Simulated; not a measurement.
## I on Au(100): change of the work function

Aim: the work function of Au(100) at several coverages of I (hollow site), and the dipole that each adsorbate carries.

Calculated with an electronic-structure code; plane-wave DFT, PBE-D3(BJ), built-in PAW, in the first sound run; inputs show where later runs differ.

### 1. The starting structure

The cell holds 4 atoms: 4 Au. Cell: a = 2.885 Å, b = 2.885 Å, c = 24.120 Å, α = 90.0°, β = 90.0°, γ = 90.0°. Vacuum lies along c.

### 2. The clean slab

The bare slab comes first, as the zero from which every change is counted. The two lowest layers are held at bulk places and the upper ones relax. The dipole correction removes the false field that a one-sided slab makes across the periodic vacuum, so each face gets a flat vacuum level of its own.

Contents of input.yaml:

```yaml
crystal:
  lattice:
    - [2.8849956672, 0.0, 0.0]
    - [0.0, 2.8849956672, 0.0]
    - [0.0, 0.0, 24.12]
  atoms:
    - { symbol: Au, position: [0.5, 0.5, 0.3731343284] }
    - { symbol: Au, position: [0.0, 0.0, 0.4577114428] }
    - { symbol: Au, position: [0.5, 0.5, 0.5422885572] }
    - { symbol: Au, position: [0.0, 0.0, 0.6268656716] }
kpoints:
  mp_grid: { grid: [10, 10, 1] }
hamiltonian:
  xc: pbe
  dispersion: d3bj
scf:
  occupations: { method: fermi_dirac, width: 0.1 }
  convergence: { dr2_threshold: 1.0e-08 }
efield:
  axis: 3
  dipole_correction: true
  ramp_position: 0.97
  ramp_width: 0.06
relax:
  f_tol: 0.02
  max_steps: 60
  constraints: [{ sites: [0, 1] }]
output:
  write_potential: true
  write_density: true
  volumetric_format: npy
```

The run is started by

```bash
$ dft run input.yaml --threads 8 --pin off --max-ram 12288MiB --backend cpu --events-out ev --progress --plain --runs-dir out
```

Numbers of over 12 decimals in the logs are rounded to 6 here.

The log of the run:

```text
Engine: dft, x86_64-unknown-linux-gnu
Pseudopotentials: kind: paw
Pseudopotential: Au, paw, valence charge 19, recommended cutoff 420 eV (normal), Au.paw
Functional definition: PBE
  parameter kappa = 0.804
  parameter beta = 0.066725
  exchange = pbe_x(kappa = kappa, mu = beta*pi^2/3)
  correlation = pbe_c(beta = beta)
Crystal: 4 atoms, lattice volume = 200.756 Å³
Basis set: ecut = 420 eV, 3901 PW (Γ), exchange–correlation on 40×40×324 points (8 copies of the dense FFT grid, shifted against one another)
Bands: 46, of which v1, the nominal top of the filled ones, is band 38 counted from 1 (37 counted from 0)
Symmetry: 8 space group operations
k-points: 21 of 100
Non-local potential: Au, projectors of the file, l = 0: 3, l = 1: 2, l = 2: 2, l = 3: 1
PAW form: soft (Blöchl's): semilocal exchange-correlation on the pseudo side does not see the compensation charge
PAW one-centre angular grid: Au, 590 points (default); XC on 64 Gauss nodes
Initial density: superposition of atomic densities (neutral atoms: chi_scale 0, normalization atom), corrected by the library's trained network
Initial wavefunctions: pseudopotential atomic-orbital guess
Functional: x = pbe(κ = 0.804, μ = 0.219515), c = pbe(β = 0.066725)
SCF iter   1: F=—  HF=-52598.308368 eV  |F-HF|=—  |Δ(HF+E_count)|=         —  Δρ=3.01e-3  dr2=2.11e-1  ethr=1.77e-3  p=0.000 e·Å  D=3.85e-13 V/Å  ΔV_dip=-0.00 eV  dr2_dipole=3.71e-8  V_vac-E_F(+/−)=4.70/4.70 eV  ⟨swp⟩=8.4  Hψ=4287  notcnv=0  defer=5
efield: sawtooth ramp at fractional position 0.9700 (set: `efield.ramp_position`, or a place that a band, a saddle search or an elastic batch's reference lends), width 0.0600; the density the first Hamiltonian is built on has a dipole p = 0.000 e·Å; the dipole correction subtracts the counter field D = 3.85e-13 V/Å, which shifts the + side's vacuum level by -0.00 eV against the − side's; the planar-averaged density in the ramp window peaks in size at 5.1e-6 e/Å³
preconditioner: auto → LDOS  [metal: Δε(μ)=0.207 eV  Ē_g=8.805 eV  σ=0.100 eV  W_gap=0.47  n_scr=44 (ndim 8)  ℏωp=17.4 eV  f_vac=0.605  D(μ)=1.37/eV (n_scr^D=8)  β→1.0]
SCF iter   2: F=—  HF=-52598.303090 eV  |F-HF|=—  |Δ(HF+E_count)|=   5.28e-3  Δρ=2.09e-3  dr2=3.57e-2  ethr=2.78e-4  p=-0.000 e·Å  D=-1.44e-5 V/Å  ΔV_dip=0.00 eV  dr2_dipole=5.87e-8  V_vac-E_F(+/−)=5.09/5.09 eV  ⟨swp⟩=2.2  Hψ=1577  notcnv=0  defer=32
SCF iter   3: F=—  HF=-52598.298966 eV  |F-HF|=—  |Δ(HF+E_count)|=   4.12e-3  Δρ=5.81e-4  dr2=1.22e-3  ethr=4.69e-5  p=-0.000 e·Å  D=-6.77e-6 V/Å  ΔV_dip=0.00 eV  dr2_dipole=5.90e-9  V_vac-E_F(+/−)=5.01/5.01 eV  ⟨swp⟩=2.0  Hψ=1391  notcnv=0  defer=32
SCF iter   4: F=—  HF=-52598.298889 eV  |F-HF|=—  |Δ(HF+E_count)|=   7.67e-5  Δρ=1.90e-4  dr2=1.25e-4  ethr=1.61e-6  p=-0.000 e·Å  D=-3.69e-6 V/Å  ΔV_dip=0.00 eV  dr2_dipole=1.13e-9  V_vac-E_F(+/−)=5.03/5.03 eV  ⟨swp⟩=3.0  Hψ=1942  notcnv=0  defer=32
SCF iter   5: F=—  HF=-52598.298876 eV  |F-HF|=—  |Δ(HF+E_count)|=   1.25e-5  Δρ=4.07e-5  dr2=4.53e-6  ethr=1.65e-7  p=-0.000 e·Å  D=-1.02e-6 V/Å  ΔV_dip=0.00 eV  dr2_dipole=3.16e-10  V_vac-E_F(+/−)=5.03/5.03 eV  ⟨swp⟩=2.1  Hψ=1436  notcnv=0  defer=32
SCF iter   6: F=—  HF=-52598.298854 eV  |F-HF|=—  |Δ(HF+E_count)|=   2.21e-5  Δρ=1.72e-5  dr2=8.51e-7  ethr=5.97e-9  p=-0.000 e·Å  D=-2.91e-7 V/Å  ΔV_dip=0.00 eV  dr2_dipole=7.74e-11  V_vac-E_F(+/−)=5.04/5.04 eV  ⟨swp⟩=3.2  Hψ=1978  notcnv=0  defer=30
SCF iter   7: F=—  HF=-52598.298854 eV  |F-HF|=—  |Δ(HF+E_count)|=   1.41e-7  Δρ=4.93e-6  dr2=3.68e-8  ethr=1.12e-9  p=-0.000 e·Å  D=-2.04e-8 V/Å  ΔV_dip=0.00 eV  dr2_dipole=1.10e-11  V_vac-E_F(+/−)=5.04/5.04 eV  ⟨swp⟩=2.0  Hψ=1396  notcnv=0  defer=30
SCF iter   8: F=-52598.298855 eV  HF=-52598.298855 eV  |F-HF|=1.81e-8  |Δ(HF+E_count)|=   6.28e-8  Δρ=1.29e-6  dr2=4.15e-9  ethr=1.32e-11  p=0.000 e·Å  D=6.34e-8 V/Å  ΔV_dip=-0.00 eV  dr2_dipole=3.84e-13  V_vac-E_F(+/−)=5.04/5.04 eV  ⟨swp⟩=10.1  Hψ=6763  notcnv=0
SCF 1 converged in 8 iterations: F = -52598.298855 eV  dr2 = 4.15e-9
  greatest PAW one-centre occupation: 1.000 electrons in one spin orbital (limit 2), on the Au atom at site 2 (counted from 0), in its partial waves of l = 0
relax step   1: F+E_penalty+E_count = -52598.29885452 eV  Δ(F+E_penalty+E_count) = +0.000e0 eV  max|allowed force component| = 1.694e-1 eV/Å  Δτ_max = 0.0000 Å  (8 SCF iters, accepted)
Initial density: handed on by an earlier stage of this run
Initial wavefunctions: those handed on with the density
iter 1 solved again at ethr=7.55e-5 eV; its pass at ethr=3.10e-3 eV (dr2=5.74e-2 eV) is discarded
SCF iter   1: F=—  HF=-52598.310765 eV  |F-HF|=—  |Δ(HF+E_count)|=         —  Δρ=5.14e-3  dr2=5.49e-2  ethr=7.55e-5  p=0.000 e·Å  D=2.65e-6 V/Å  ΔV_dip=-0.00 eV  dr2_dipole=3.54e-4  V_vac-E_F(+/−)=5.06/5.06 eV  ⟨swp⟩=1.9  Hψ=4160  notcnv=0  defer=29
efield: sawtooth ramp at fractional position 0.9700 (set: `efield.ramp_position`, or a place that a band, a saddle search or an elastic batch's reference lends), width 0.0600; the density the first Hamiltonian is built on has a dipole p = 0.000 e·Å; the dipole correction subtracts the counter field D = 2.65e-6 V/Å, which shifts the + side's vacuum level by -0.00 eV against the − side's; the planar-averaged density in the ramp window peaks in size at 5.7e-6 e/Å³
preconditioner: auto → LDOS  [metal: Δε(μ)=0.133 eV  Ē_g=8.802 eV  σ=0.100 eV  W_gap=0.32  n_scr=44 (ndim 8)  ℏωp=17.4 eV  f_vac=0.599  D(μ)=1.50/eV (n_scr^D=8)  β→1.0]
SCF iter   2: F=—  HF=-52598.311973 eV  |F-HF|=—  |Δ(HF+E_count)|=   1.21e-3  Δρ=3.72e-3  dr2=7.26e-2  ethr=7.22e-5  p=0.005 e·Å  D=4.24e-3 V/Å  ΔV_dip=-0.10 eV  dr2_dipole=8.65e-3  V_vac-E_F(+/−)=4.94/5.04 eV  ⟨swp⟩=2.1  Hψ=1697  notcnv=0  defer=29
SCF iter   3: F=—  HF=-52598.296769 eV  |F-HF|=—  |Δ(HF+E_count)|=   1.52e-2  Δρ=6.61e-4  dr2=1.63e-3  ethr=7.22e-5  p=-0.001 e·Å  D=-6.94e-4 V/Å  ΔV_dip=0.02 eV  dr2_dipole=3.22e-4  V_vac-E_F(+/−)=5.06/5.05 eV  ⟨swp⟩=2.0  Hψ=1572  notcnv=0  defer=29
SCF iter   4: F=—  HF=-52598.296695 eV  |F-HF|=—  |Δ(HF+E_count)|=   7.38e-5  Δρ=3.45e-4  dr2=5.08e-4  ethr=2.15e-6  p=-0.001 e·Å  D=-8.16e-4 V/Å  ΔV_dip=0.02 eV  dr2_dipole=6.74e-5  V_vac-E_F(+/−)=5.07/5.05 eV  ⟨swp⟩=2.5  Hψ=1632  notcnv=0  defer=29
SCF iter   5: F=—  HF=-52598.296591 eV  |F-HF|=—  |Δ(HF+E_count)|=   1.04e-4  Δρ=4.99e-5  dr2=1.27e-5  ethr=6.68e-7  p=-0.002 e·Å  D=-1.55e-3 V/Å  ΔV_dip=0.04 eV  dr2_dipole=2.02e-6  V_vac-E_F(+/−)=5.08/5.05 eV  ⟨swp⟩=2.0  Hψ=1431  notcnv=0  defer=29
SCF iter   6: F=—  HF=-52598.296577 eV  |F-HF|=—  |Δ(HF+E_count)|=   1.46e-5  Δρ=1.82e-5  dr2=9.91e-7  ethr=1.67e-8  p=-0.002 e·Å  D=-1.60e-3 V/Å  ΔV_dip=0.04 eV  dr2_dipole=2.38e-7  V_vac-E_F(+/−)=5.08/5.04 eV  ⟨swp⟩=3.1  Hψ=1752  notcnv=0  defer=29
SCF iter   7: F=—  HF=-52598.296580 eV  |F-HF|=—  |Δ(HF+E_count)|=   3.55e-6  Δρ=4.63e-6  dr2=3.42e-8  ethr=1.30e-9  p=-0.002 e·Å  D=-1.64e-3 V/Å  ΔV_dip=0.04 eV  dr2_dipole=2.12e-9  V_vac-E_F(+/−)=5.08/5.04 eV  ⟨swp⟩=2.0  Hψ=1411  notcnv=0  defer=31
SCF iter   8: F=-52598.296580 eV  HF=-52598.296580 eV  |F-HF|=1.10e-8  |Δ(HF+E_count)|=   7.03e-8  Δρ=1.28e-6  dr2=3.21e-9  ethr=1.32e-11  p=-0.002 e·Å  D=-1.65e-3 V/Å  ΔV_dip=0.04 eV  dr2_dipole=4.25e-11  V_vac-E_F(+/−)=5.08/5.04 eV  ⟨swp⟩=10.3  Hψ=6844  notcnv=0
SCF 2 converged in 8 iterations: F = -52598.296580 eV  dr2 = 3.21e-9
relax step   2: F+E_penalty+E_count = -52598.29658031 eV  Δ(F+E_penalty+E_count) = +2.274e-3 eV  max|allowed force component| = 1.288e-1 eV/Å  Δτ_max = 0.1828 Å  (8 SCF iters, rejected (line search))
SCF iter   1: F=—  HF=-52598.311190 eV  |F-HF|=—  |Δ(HF+E_count)|=         —  Δρ=2.90e-3  dr2=1.93e-2  ethr=2.25e-4  p=-0.002 e·Å  D=-1.65e-3 V/Å  ΔV_dip=0.04 eV  dr2_dipole=6.35e-5  V_vac-E_F(+/−)=5.07/5.03 eV  ⟨swp⟩=5.0  Hψ=2801  notcnv=0  defer=28
efield: sawtooth ramp at fractional position 0.9700 (set: `efield.ramp_position`, or a place that a band, a saddle search or an elastic batch's reference lends), width 0.0600; the density the first Hamiltonian is built on has a dipole p = -0.002 e·Å; the dipole correction subtracts the counter field D = -1.65e-3 V/Å, which shifts the + side's vacuum level by +0.04 eV against the − side's; the planar-averaged density in the ramp window peaks in size at 1.3e-5 e/Å³
preconditioner: auto → LDOS  [metal: Δε(μ)=0.164 eV  Ē_g=8.858 eV  σ=0.100 eV  W_gap=0.39  n_scr=44 (ndim 8)  ℏωp=17.4 eV  f_vac=0.602  D(μ)=1.45/eV (n_scr^D=8)  β→1.0]
SCF iter   2: F=—  HF=-52598.312901 eV  |F-HF|=—  |Δ(HF+E_count)|=   1.71e-3  Δρ=2.42e-3  dr2=2.66e-2  ethr=2.54e-5  p=-0.005 e·Å  D=-4.15e-3 V/Å  ΔV_dip=0.10 eV  dr2_dipole=1.45e-3  V_vac-E_F(+/−)=5.15/5.05 eV  ⟨swp⟩=2.5  Hψ=2018  notcnv=0  defer=31
SCF iter   3: F=—  HF=-52598.307044 eV  |F-HF|=—  |Δ(HF+E_count)|=   5.86e-3  Δρ=4.37e-4  dr2=3.61e-4  ethr=2.54e-5  p=-0.001 e·Å  D=-1.09e-3 V/Å  ΔV_dip=0.03 eV  dr2_dipole=1.22e-5  V_vac-E_F(+/−)=5.07/5.04 eV  ⟨swp⟩=2.0  Hψ=1537  notcnv=0  defer=31
SCF iter   4: F=—  HF=-52598.306970 eV  |F-HF|=—  |Δ(HF+E_count)|=   7.44e-5  Δρ=1.48e-4  dr2=6.75e-5  ethr=4.75e-7  p=-0.001 e·Å  D=-1.10e-3 V/Å  ΔV_dip=0.03 eV  dr2_dipole=1.76e-6  V_vac-E_F(+/−)=5.07/5.04 eV  ⟨swp⟩=3.0  Hψ=1864  notcnv=0  defer=31
SCF iter   5: F=—  HF=-52598.306926 eV  |F-HF|=—  |Δ(HF+E_count)|=   4.43e-5  Δρ=4.78e-5  dr2=7.07e-6  ethr=8.88e-8  p=-0.001 e·Å  D=-9.30e-4 V/Å  ΔV_dip=0.02 eV  dr2_dipole=6.14e-7  V_vac-E_F(+/−)=5.06/5.04 eV  ⟨swp⟩=2.0  Hψ=1300  notcnv=0  defer=31
SCF iter   6: F=—  HF=-52598.306926 eV  |F-HF|=—  |Δ(HF+E_count)|=   1.46e-7  Δρ=9.36e-6  dr2=5.31e-7  ethr=9.30e-9  p=-0.001 e·Å  D=-8.65e-4 V/Å  ΔV_dip=0.02 eV  dr2_dipole=1.52e-7  V_vac-E_F(+/−)=5.06/5.04 eV  ⟨swp⟩=2.0  Hψ=1459  notcnv=0  defer=31
SCF iter   7: F=—  HF=-52598.306926 eV  |F-HF|=—  |Δ(HF+E_count)|=   6.46e-8  Δρ=2.85e-6  dr2=3.63e-8  ethr=6.99e-10  p=-0.001 e·Å  D=-8.37e-4 V/Å  ΔV_dip=0.02 eV  dr2_dipole=8.97e-9  V_vac-E_F(+/−)=5.06/5.04 eV  ⟨swp⟩=2.0  Hψ=1389  notcnv=0  defer=31
SCF iter   8: F=-52598.306926 eV  HF=-52598.306926 eV  |F-HF|=3.73e-9  |Δ(HF+E_count)|=   2.14e-8  Δρ=9.07e-7  dr2=2.04e-9  ethr=1.32e-11  p=-0.001 e·Å  D=-8.31e-4 V/Å  ΔV_dip=0.02 eV  dr2_dipole=9.00e-11  V_vac-E_F(+/−)=5.06/5.04 eV  ⟨swp⟩=10.0  Hψ=6722  notcnv=0
SCF 3 converged in 8 iterations: F = -52598.306926 eV  dr2 = 2.04e-9
relax step   3: F+E_penalty+E_count = -52598.30692589 eV  Δ(F+E_penalty+E_count) = -8.071e-3 eV  max|allowed force component| = 4.552e-3 eV/Å  Δτ_max = 0.0834 Å  (8 SCF iters, accepted)
NSCF: frozen V_eff on 21 k-points
the band table was solved once a step of the walk had ended and its energy, with any forces and stress, was formed, with the checks that follow a solve (5416 applications of the Hamiltonian). They found nothing against the state; the energy, forces and stress were not computed again (output.eigenvalues in the input reference)
WARN: The output density's exchange-correlation potential varies sharply where the density is thin. Do not read a vacuum level from v_tot or v_xc, or from such a field of the output density. On a cell that repeats whose density bears no net charge and no dipole along the vacuum's axis use v_es (v_loc + v_h of the components); under efield.dipole_correction with no amplitude use v_es + v_field, which holds any externa [...]
SCF converged after 8 iterations
Free energy (F): -52598.306926 eV
Harris-Foulkes:  -52598.306926 eV  (|F-HF|=3.73e-9)
Internal energy: -52598.260615 eV  (E = F + TS)
E sigma→0 (E₀):  -52598.283770 eV
Entropy (-TS):   -0.046311 eV (-11.578 meV/atom)
Fermi energy:    3.643658 eV
Dipole field:    D = -0.000819 V/Å  (p = -0.000908 e·Å, saw-weighted, corrected)
Work function:   Φ+ = 5.0617 eV   Φ− = 5.0420 eV
Levels:          The Fermi level and band energies are counted from a zero that moves with the ramp; work functions are not
--- Per-component energies (eV) ---
  E_band       = -2094.632601
  E_kinetic    = 2417.934872
  E_local      = -118209.102348  (includes V_loc(G=0)·N_el)
  E_nonlocal   = 297.802338
  E_hartree    = 57972.163084
  E_xc         = -909.830392
  E_vxc        = -1097.745868  (∫ρ·V_xc dr)
  E_paw        = -38827.718986  (= ΣΔE_a)
  E_vpaw       = -1447.858184  (= ΣTr[D̂ρ^β])
  E_aug_tail   = 0.005835  (compensation charges beyond the density's cutoff)
  E_efield     = 0.000000  (sawtooth field / dipole correction)
  E_vefield    = 0.001983  (∫n·V_field dr)
  E_ewald      = 44662.383612
  E_disp       = -1.898631  (pairwise vdW)
  E_smearing   = -0.046311  (= −TS)
  E_closure    = -0.000000  (closes the sum)
  Σ components = -52598.306926   (vs F -52598.306926, Δ=0.00e0)
--- Forces (eV/Å), atoms counted from 1 ---
  atom   1  Au    -0.00000000    -0.00000000    -0.16929068
  atom   2  Au     0.00000000    -0.00000000     0.16265486
  atom   3  Au     0.00000000    -0.00000000     0.00455208
  atom   4  Au     0.00000000    -0.00000000     0.00208659
  max |Σ_I F_I| component: 2.85e-6 eV/Å
--- Band table (eV; the first three rows and the last of 21) ---
  k-point 0: bands = [... 34 lower, 1.2481, 1.6645, 1.7648, 1.8570, 1.8570, 3.1317, 4.9020, 8.4732, ... 4 higher]
  k-point 1: bands = [... 34 lower, 1.4399, 1.5083, 1.6603, 1.6951, 1.9013, 3.5448, 5.4783, 8.6251, ... 4 higher]
  k-point 2: bands = [... 34 lower, 1.2940, 1.3265, 1.6642, 1.8599, 2.0353, 4.3941, 6.7187, 8.9827, ... 4 higher]
  k-point 20: bands = [... 34 lower, 2.4809, 2.5211, 5.8911, 5.8911, 8.2183, 8.2183, 8.8205, 8.8278, ... 4 higher]
--- Relaxed structure (3 steps of the walk, 2 accepted, 0 SCFs on fresh bases) ---
  F+E_penalty+E_count = -52598.30692589 eV   max|allowed force component| = 4.552e-3 eV/Å
  atoms:
    - { symbol: Au, position: [0.5, 0.5, 0.373134] }
    - { symbol: Au, position: [0.0, 0.0, 0.457711] }
    - { symbol: Au, position: [0.5, 0.5, 0.544114] }
    - { symbol: Au, position: [5.6176931463614984e-18, 0.0, 0.630324] }
```

The job ended after 3.5 s (8 threads of Intel Xeon 6975P-C (Granite Rapids), shared host; peak memory 0.79 GiB; 25 s of CPU time).

Relaxation path:

| step | energy less that of the first step (eV) | largest force component (eV/Å) |
| --- | --- | --- |
| 1 | 0.0000 | 0.1694 |
| 2 | 0.0023 | 0.1288 |
| 3 | -0.0081 | 0.0046 |

Relaxation step 2 was tried and not accepted.

The run keeps the 8 symmetry operations that it works with, so distortions that break them were not tested.

The atoms that moved most (Å):

| atom | dx | dy | dz | length |
| --- | --- | --- | --- | --- |
| Au4 | 0.000 | 0.000 | 0.083 | 0.083 |
| Au3 | 0.000 | 0.000 | 0.044 | 0.044 |

Numbers from this step:

* energy at zero smearing: -52598.2838 eV
* work function, upper face: 5.062 eV
* dipole along the normal: -9.08e-4 e·Å

Running mean over 2.04 Å of the planar mean; the ramp of the sawtooth is left out. Electron's electrostatic potential energy less the Fermi level against z:

z (Å), electron's electrostatic potential energy less the Fermi level (eV) and a bar from the least value:
```
        3       5.04 ##############################
        4       5.04 ##############################
        5       5.04 ##############################
        6       5.00 ##############################
        7       4.39 #############################
        8      -2.01 ###############
        9      -8.00 #
       10      -8.58 
       11      -8.69 
       12      -8.36 #
       13      -8.61 
       14      -8.25 #
       15      -8.11 #
       16      -3.81 ###########
       17       3.85 ###########################
       18       4.99 ##############################
       19       5.06 ##############################
       20       5.06 ##############################
       21       5.06 ##############################
```

The relaxation took 3 steps and lowered the energy by 0.0081 eV; the largest force on the free atoms ends at 0.0046 eV/Å.

The work function of the upper face is 5.06 eV.

(Part 1 of 5 ends here.)

[Logs are printed without paths, hosts, clocks, repeated set-up lines and the standing remarks that a program may print on its own settings, such as how far it seeks lower states.]

[Hosts, paths, dates, database ids (printed as entryN), source tags and the programs' standing remarks are cut or masked in the printed files.]

[Maps of the electrostatic potential energy from the program leave out the sawtooth potential of an applied field or a dipole correction, so their vacuum need not be flat; planar profiles and work functions include it.]
